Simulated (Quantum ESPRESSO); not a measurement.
# BaO, rock salt type, strained in the (001) plane: a series in biaxial strain in the plane, part 2 of 6

What law, if any, do the results for BaO, rock salt type, strained in the (001) plane follow against biaxial strain in the plane?

Quantum ESPRESSO 7.5; plane-wave DFT, PBE, PseudoDojo norm-conserving pseudopotentials.

So far. Step 2 (Relaxing cell and ions of the reference):  The last row is no step: it is a fresh SCF in the final cell with a new plane-wave basis, -0 meV from the row before.

**3. Relaxing cell and ions, -4 %**

What the set-up leaves free in this member is relaxed.

m0.relax.in

```
&control
  prefix = 'm0.relax'
  outdir = './out'
  pseudo_dir = './pseudo'
  nstep = 40
  forc_conv_thr = 0.001
  calculation = 'vc-relax'
/
&system
  ibrav = 0
  nat = 4
  ntyp = 2
  ecutwfc = 90
  ecutrho = 360
  occupations = 'fixed'
/
&electrons
  conv_thr = 1e-10
  mixing_beta = 0.6
  electron_maxstep = 120
/
&ions
/
&cell
  cell_dofree = 'z'
  press_conv_thr = 0.3
/
ATOMIC_SPECIES
  Ba  137.3270  Ba.dojo-sr-pbe-0.4.1-standard.upf
  O   15.9990  O.dojo-sr-pbe-0.4.1-standard.upf
CELL_PARAMETERS angstrom
  3.79521215520000 0.00000000000000 0.00000000000000
  0.00000000000000 3.79521215520000 0.00000000000000
  0.00000000000000 0.00000000000000 5.59086671700000
ATOMIC_POSITIONS crystal
  Ba  0.000000000000 0.000000000000 0.000000000000
  O   0.500000000000 0.500000000000 0.000000000000
  Ba  0.500000000000 0.500000000000 0.500000000000
  O   0.000000000000 0.000000000000 0.500000000000
K_POINTS automatic
  6 6 6 0 0 0
```

Launch:

```sh
> OMP_NUM_THREADS=1 mpirun -n 4 pw.x -nk 4 -in m0.relax.in > m0.relax.out
```

Output:

```text
[banner, memory and clock lines left out]
Program PWSCF v.7.5 starts
[citation notice left out]

[...]
Message from routine setup:
[...]
bravais-lattice index     =            0
     lattice parameter (alat)  =       7.1719  a.u.
     unit-cell volume          =     543.4353 (a.u.)^3
     number of atoms/cell      =            4
     number of atomic types    =            2
     number of electrons       =        32.00
     number of Kohn-Sham states=           16
     kinetic-energy cutoff     =      90.0000  Ry
     charge density cutoff     =     360.0000  Ry
     scf convergence threshold =      1.0E-10
     mixing beta               =       0.6000
     number of iterations used =            8  plain     mixing
     energy convergence thresh.=      1.0E-04
     force convergence thresh. =      1.0E-03
     press convergence thresh. =      3.0E-01
     Exchange-correlation= PBE
                           (   1   4   3   4   0   0   0)
     nstep                     =           40

[...]
PseudoPot. # 1 for Ba read from file:
     ./pseudo/Ba.dojo-sr-pbe-0.4.1-standard.upf
     Pseudo is Norm-conserving + core correction, Zval = 10.0
     Generated using ONCVPSP code by D. R. Hamann
     Using radial grid of 1958 points,  6 beta functions with:
                l(1) =   0
                l(2) =   0
                l(3) =   1
                l(4) =   1
                l(5) =   2
                l(6) =   2

     PseudoPot. # 2 for O  read from file:
     ./pseudo/O.dojo-sr-pbe-0.4.1-standard.upf
     Pseudo is Norm-conserving + core correction, Zval =  6.0
     Generated using ONCVPSP code by D. R. Hamann
     Using radial grid of  936 points,  5 beta functions with:
                l(1) =   0
                l(2) =   0
                l(3) =   1
                l(4) =   1
                l(5) =   2

     atomic species   valence    mass     pseudopotential
     Ba               10.00   137.32700     Ba( 1.00)
     O                 6.00    15.99900     O ( 1.00)

     16 Sym. Ops., with inversion, found

[...]
number of k points=    40
[...]
Dense  grid:    62791 G-vectors     FFT dimensions: (  45,  45,  64)

     Initial potential from superposition of free atoms

     starting charge      31.9669, renormalised to      32.0000
     Starting wfcs are   18 randomized atomic wfcs

     per-process dynamical memory:    59.2 Mb

     Self-consistent Calculation

     iteration #  1     ecut=    90.00 Ry     beta= 0.60
     Davidson diagonalization with overlap
     ethr =  1.00E-02,  avg # of iterations =  2.0

     total energy              =    -178.10738216 Ry
     estimated scf accuracy    <       1.60957580 Ry

     iteration #  2     ecut=    90.00 Ry     beta= 0.60
[...]
total energy              =    -178.29405421 Ry
     estimated scf accuracy    <       3.58146170 Ry

     iteration #  3     ecut=    90.00 Ry     beta= 0.60
[...]
negative rho (up, down):  5.079E-07 0.000E+00

[...]
total energy              =    -178.90163342 Ry
     estimated scf accuracy    <       0.01421114 Ry

     iteration #  4     ecut=    90.00 Ry     beta= 0.60
[...]
total energy              =    -178.90873166 Ry
     estimated scf accuracy    <       0.02181113 Ry

     iteration #  5     ecut=    90.00 Ry     beta= 0.60
[...]
total energy              =    -178.90777346 Ry
     estimated scf accuracy    <       0.00549726 Ry

     iteration #  6     ecut=    90.00 Ry     beta= 0.60
[...]
total energy              =    -178.90912696 Ry
     estimated scf accuracy    <       0.00004498 Ry

[...]
iteration # 11     ecut=    90.00 Ry     beta= 0.60
[...]
total energy              =    -178.90914136 Ry
     estimated scf accuracy    <          1.7E-09 Ry

     iteration # 12     ecut=    90.00 Ry     beta= 0.60
[...]
total energy              =    -178.90914137 Ry
     estimated scf accuracy    <          4.3E-09 Ry

     iteration # 13     ecut=    90.00 Ry     beta= 0.60
[...]
total energy              =    -178.90914137 Ry
     estimated scf accuracy    <          7.3E-10 Ry

     iteration # 14     ecut=    90.00 Ry     beta= 0.60
[...]
End of self-consistent calculation

          k = 0.0000 0.0000 0.0000 (  7811 PWs)   bands (ev):

   -16.4809 -16.1077  -5.9120  -5.6957  -2.5883  -1.4695  -1.4695  -0.8766
    -0.8645  -0.8645   8.7688   8.9799   8.9799   9.2174   9.2174   9.2670

          k = 0.0000 0.0000 0.1131 (  7812 PWs)   bands (ev):

   -16.4563 -16.1330  -5.9484  -5.7517  -2.3810  -1.4317  -1.4317  -0.9080
    -0.9080  -0.8809   8.4349   8.9769   8.9769   8.9853   9.1871   9.1871

[...]
highest occupied level (ev):     9.5386

!    total energy              =    -178.90914137 Ry
     estimated scf accuracy    <          1.7E-11 Ry

     The total energy is the sum of the following terms:
     one-electron contribution =     -16.55119097 Ry
     hartree contribution      =      28.10843250 Ry
     xc contribution           =     -43.81138565 Ry
     ewald contribution        =    -146.65499725 Ry

     convergence has been achieved in  14 iterations

     Forces acting on atoms (cartesian axes, Ry/au):

     atom    1 type  1   force =     0.00000000    0.00000000    0.00000000
     atom    2 type  2   force =     0.00000000    0.00000000    0.00000000
     atom    3 type  1   force =     0.00000000    0.00000000    0.00000000
     atom    4 type  2   force =     0.00000000    0.00000000    0.00000000

     Total force =     0.000000     Total SCF correction =     0.000000

     Computing stress (Cartesian axis) and pressure

          total   stress  (Ry/bohr**3)                   (kbar)     P=       70.60
   0.00058876   0.00000000   0.00000000           86.61        0.00        0.00
   0.00000000   0.00058876   0.00000000            0.00       86.61        0.00
   0.00000000   0.00000000   0.00026234            0.00        0.00       38.59

     BFGS Geometry Optimization
     Energy error            =      9.3E-04 Ry
     Gradient error          =      0.0E+00 Ry/Bohr
     Cell gradient error     =      3.9E+01 kbar

     number of scf cycles    =   1
     number of bfgs steps    =   0

     enthalpy           new  =    -178.9091413663 Ry

     new trust radius        =       0.0305777716 bohr
     new conv_thr            =            1.0E-10 Ry

     new unit-cell volume =    546.99941 a.u.^3 (    81.05695 Ang^3 )
     density =      6.28210 g/cm^3

CELL_PARAMETERS (angstrom)
   3.795212155   0.000000000   0.000000000
   0.000000000   3.795212155   0.000000000
   0.000000000   0.000000000   5.627534196

ATOMIC_POSITIONS (crystal)
Ba               0.0000000000        0.0000000000        0.0000000000
O                0.5000000000        0.5000000000        0.0000000000
Ba               0.5000000000        0.5000000000        0.5000000000
O                0.0000000000        0.0000000000        0.5000000000

[...]
NEW-OLD atomic charge density approx. for the potential
     New effective cutoffs (rho, wfc):  359.55   89.99

     per-process dynamical memory:    64.3 Mb

[...]
!    total energy              =    -178.90996630 Ry
[...]
Total force =     0.000000     Total SCF correction =     0.000000
[...]
number of bfgs steps    =   1
[...]
new trust radius        =       0.0457169859 bohr
[...]
!    total energy              =    -178.91081757 Ry
[...]
Total force =     0.000000     Total SCF correction =     0.000000
[...]
number of bfgs steps    =   2
[...]
new trust radius        =       0.0653438699 bohr
[...]
!    total energy              =    -178.91132485 Ry
[...]
Total force =     0.000000     Total SCF correction =     0.000000
[...]
number of bfgs steps    =   3
[...]
new trust radius        =       0.0104180265 bohr
[...]
!    total energy              =    -178.91133594 Ry
[...]
Total force =     0.000000     Total SCF correction =     0.000000
[...]
Self-consistent Calculation

     iteration #  1     ecut=    90.00 Ry     beta= 0.60
     Davidson diagonalization with overlap
     ethr =  1.00E-06,  avg # of iterations =  8.1

     total energy              =    -178.25029138 Ry
     estimated scf accuracy    <       1.44095075 Ry

[...]
iteration # 16     ecut=    90.00 Ry     beta= 0.60
[...]
End of self-consistent calculation

          k = 0.0000 0.0000 0.0000 (  8125 PWs)   bands (ev):

   -16.9186 -16.6157  -6.2314  -6.0690  -2.9601  -1.8632  -1.8632  -1.4152
    -1.3654  -1.3654   8.3307   8.6519   8.6519   8.6945   8.8331   8.8331

          k = 0.0000 0.0000 0.1095 (  8089 PWs)   bands (ev):

   -16.8987 -16.6364  -6.2556  -6.1087  -2.7930  -1.8318  -1.8318  -1.4440
    -1.4009  -1.4009   8.0479   8.4682   8.6505   8.6505   8.8105   8.8105

[...]
highest occupied level (ev):     9.1418

!    total energy              =    -178.91133465 Ry
     estimated scf accuracy    <          1.6E-14 Ry

     The total energy is the sum of the following terms:
     one-electron contribution =     -19.09019687 Ry
     hartree contribution      =      28.85234871 Ry
     xc contribution           =     -43.75308817 Ry
     ewald contribution        =    -144.92039832 Ry

     convergence has been achieved in  16 iterations

     Forces acting on atoms (cartesian axes, Ry/au):

     atom    1 type  1   force =     0.00000000    0.00000000    0.00000000
     atom    2 type  2   force =     0.00000000    0.00000000    0.00000000
     atom    3 type  1   force =     0.00000000    0.00000000    0.00000000
     atom    4 type  2   force =     0.00000000    0.00000000    0.00000000

     Total force =     0.000000     Total SCF correction =     0.000000

     Computing stress (Cartesian axis) and pressure

          total   stress  (Ry/bohr**3)                   (kbar)     P=       46.55
   0.00047374   0.00000000   0.00000000           69.69        0.00        0.00
   0.00000000   0.00047374   0.00000000            0.00       69.69        0.00
   0.00000000   0.00000000   0.00000193            0.00        0.00        0.28

[...]
```

It took 2.5 min on 4 MPI ranks of Arm Neoverse V1, shared host; peak memory 0.43 GiB; 10 min of CPU time.

Step by step:

```tsv
step	energy less that of the first step (eV)	largest force (eV/Å)	volume (Å³)
1	0.0000	0.0000	80.53
2	-0.0112	0.0000	81.06
3	-0.0228	0.0000	81.85
4	-0.0297	0.0000	82.99
5	-0.0299	0.0000	83.17
6	-0.0298	0.0000	83.17
```

```tsv
conventional cell, symmetrised	before	after	change
a (Å)	3.795	3.795	-0.0 %
b (Å)	3.795	3.795	-0.0 %
c (Å)	5.591	5.774	+3.3 %
volume (Å³/atom)	20.13	20.79	+3.3 %
```

Final coordinates:

```cif
data_structure
_symmetry_space_group_name_H-M 'P 1'
_symmetry_Int_Tables_number 1
_cell_length_a 3.7952
_cell_length_b 3.7952
_cell_length_c 5.7742
_cell_angle_alpha 90.000
_cell_angle_beta 90.000
_cell_angle_gamma 90.000
_cell_volume 83.17
loop_
_atom_site_label
_atom_site_type_symbol
_atom_site_fract_x
_atom_site_fract_y
_atom_site_fract_z
_atom_site_occupancy
Ba1 Ba 0.00000 0.00000 0.00000 1
O2 O 0.50000 0.50000 0.00000 1
Ba3 Ba 0.50000 0.50000 0.50000 1
O4 O 0.00000 0.00000 0.50000 1
```

 The last row is no step: it is a fresh SCF in the final cell with a new plane-wave basis, +0 meV from the row before.

Numbers from this step:

* free energy: -2434.2127 eV
* valence top, on the run's zero: 9.142 eV

**4. SCF with pw.x, -4 %**

The self-consistent run of this member.

m0.scf.in

```
&control
  prefix = 'm0.scf'
  outdir = './out'
  pseudo_dir = './pseudo'
  calculation = 'scf'
  tprnfor = .true.
/
&system
  ibrav = 0
  nat = 4
  ntyp = 2
  ecutwfc = 72
  ecutrho = 288
  occupations = 'fixed'
  nbnd = 20
/
&electrons
  conv_thr = 1e-09
  mixing_beta = 0.6
  electron_maxstep = 120
/
ATOMIC_SPECIES
  Ba  137.3270  Ba.dojo-sr-pbe-0.4.1-standard.upf
  O   15.9990  O.dojo-sr-pbe-0.4.1-standard.upf
CELL_PARAMETERS angstrom
  3.79521215500000 0.00000000000000 0.00000000000000
  0.00000000000000 3.79521215500000 0.00000000000000
  0.00000000000000 0.00000000000000 5.77421466000000
ATOMIC_POSITIONS crystal
  Ba  0.000000000000 0.000000000000 0.000000000000
  O   0.500000000000 0.500000000000 0.000000000000
  Ba  0.500000000000 0.500000000000 0.500000000000
  O   0.000000000000 0.000000000000 0.500000000000
K_POINTS automatic
  6 6 6 0 0 0
```

Launch:

```sh
> OMP_NUM_THREADS=1 mpirun -n 4 pw.x -nk 4 -in m0.scf.in > m0.scf.out
```

Output:

```text
[banner, memory and clock lines left out]
Program PWSCF v.7.5 starts
[citation notice left out]

[...]
Message from routine setup:
[...]
bravais-lattice index     =            0
     lattice parameter (alat)  =       7.1719  a.u.
     unit-cell volume          =     561.2568 (a.u.)^3
     number of atoms/cell      =            4
     number of atomic types    =            2
     number of electrons       =        32.00
     number of Kohn-Sham states=           20
     kinetic-energy cutoff     =      72.0000  Ry
     charge density cutoff     =     288.0000  Ry
     scf convergence threshold =      1.0E-09
     mixing beta               =       0.6000
     number of iterations used =            8  plain     mixing
     Exchange-correlation= PBE
                           (   1   4   3   4   0   0   0)

[...]
PseudoPot. # 1 for Ba read from file:
     ./pseudo/Ba.dojo-sr-pbe-0.4.1-standard.upf
     Pseudo is Norm-conserving + core correction, Zval = 10.0
     Generated using ONCVPSP code by D. R. Hamann
     Using radial grid of 1958 points,  6 beta functions with:
                l(1) =   0
                l(2) =   0
                l(3) =   1
                l(4) =   1
                l(5) =   2
                l(6) =   2

     PseudoPot. # 2 for O  read from file:
     ./pseudo/O.dojo-sr-pbe-0.4.1-standard.upf
     Pseudo is Norm-conserving + core correction, Zval =  6.0
     Generated using ONCVPSP code by D. R. Hamann
     Using radial grid of  936 points,  5 beta functions with:
                l(1) =   0
                l(2) =   0
                l(3) =   1
                l(4) =   1
                l(5) =   2

     atomic species   valence    mass     pseudopotential
     Ba               10.00   137.32700     Ba( 1.00)
     O                 6.00    15.99900     O ( 1.00)

     16 Sym. Ops., with inversion, found

[...]
number of k points=    40
[...]
Dense  grid:    46371 G-vectors     FFT dimensions: (  40,  40,  60)

     Check: negative core charge=   -0.000002

     Initial potential from superposition of free atoms

     starting charge      31.9669, renormalised to      32.0000
     Starting wfcs are   18 randomized atomic wfcs +    2 random wfcs

     per-process dynamical memory:    47.3 Mb

     Self-consistent Calculation

     iteration #  1     ecut=    72.00 Ry     beta= 0.60
     Davidson diagonalization with overlap
     ethr =  1.00E-02,  avg # of iterations =  5.7

     total energy              =    -178.19875727 Ry
     estimated scf accuracy    <       1.49905694 Ry

     iteration #  2     ecut=    72.00 Ry     beta= 0.60
[...]
total energy              =    -178.19264570 Ry
     estimated scf accuracy    <       3.78186738 Ry

     iteration #  3     ecut=    72.00 Ry     beta= 0.60
[...]
total energy              =    -178.90640403 Ry
     estimated scf accuracy    <       0.04161066 Ry

     iteration #  4     ecut=    72.00 Ry     beta= 0.60
[...]
total energy              =    -178.90712286 Ry
     estimated scf accuracy    <       0.01469500 Ry

     iteration #  5     ecut=    72.00 Ry     beta= 0.60
[...]
total energy              =    -178.90995128 Ry
     estimated scf accuracy    <       0.00017062 Ry

     iteration #  6     ecut=    72.00 Ry     beta= 0.60
[...]
total energy              =    -178.90998361 Ry
     estimated scf accuracy    <       0.00022211 Ry

[...]
iteration #  9     ecut=    72.00 Ry     beta= 0.60
[...]
total energy              =    -178.91000935 Ry
     estimated scf accuracy    <       0.00000137 Ry

     iteration # 10     ecut=    72.00 Ry     beta= 0.60
[...]
total energy              =    -178.91000978 Ry
     estimated scf accuracy    <       0.00000016 Ry

     iteration # 11     ecut=    72.00 Ry     beta= 0.60
[...]
total energy              =    -178.91000978 Ry
     estimated scf accuracy    <       0.00000005 Ry

     iteration # 12     ecut=    72.00 Ry     beta= 0.60
[...]
End of self-consistent calculation

          k = 0.0000 0.0000 0.0000 (  5825 PWs)   bands (ev):

   -16.9186 -16.6157  -6.2336  -6.0712  -2.9601  -1.8632  -1.8632  -1.4152
    -1.3654  -1.3654   8.3305   8.6516   8.6516   8.6935   8.8324   8.8324
    11.0667  12.4670  13.3399  13.8913

          k = 0.0000 0.0000 0.1095 (  5789 PWs)   bands (ev):

   -16.8987 -16.6364  -6.2577  -6.1109  -2.7930  -1.8318  -1.8318  -1.4440
    -1.4009  -1.4009   8.0477   8.4677   8.6502   8.6502   8.8100   8.8100
    11.1671  12.9401  13.0811  14.1379

[...]
highest occupied, lowest unoccupied level (ev):     9.1416   10.8665

!    total energy              =    -178.91000978 Ry
     estimated scf accuracy    <          1.4E-10 Ry

     The total energy is the sum of the following terms:
     one-electron contribution =     -19.08835008 Ry
     hartree contribution      =      28.85075056 Ry
     xc contribution           =     -43.75201194 Ry
     ewald contribution        =    -144.92039832 Ry

     convergence has been achieved in  12 iterations

     Forces acting on atoms (cartesian axes, Ry/au):

     atom    1 type  1   force =     0.00000000    0.00000000    0.00000000
     atom    2 type  2   force =     0.00000000    0.00000000    0.00000000
     atom    3 type  1   force =     0.00000000    0.00000000    0.00000000
     atom    4 type  2   force =     0.00000000    0.00000000    0.00000000

     Total force =     0.000000     Total SCF correction =     0.000000

[...]
```

Elapsed: 20 s, on 4 MPI ranks; peak memory 0.37 GiB.

This step gave:

```
free energy                          : -2434.1947 eV
conduction bottom, on the run's zero : 10.87 eV
gap by band count                    : 1.725 eV
```

[end of part 2 of 6]

[Logs are printed without paths, hosts, clocks, repeated set-up lines and the standing remarks that a program may print on its own settings, such as how far it seeks lower states.]

[Hosts, paths, dates, database ids (printed as entryN), source tags and the programs' standing remarks are cut or masked in the printed files.]

[Maps of the electrostatic potential energy from the unnamed code leave out the sawtooth potential of an applied field or a dipole correction, so their vacuum need not be flat; planar profiles and work functions include it.]
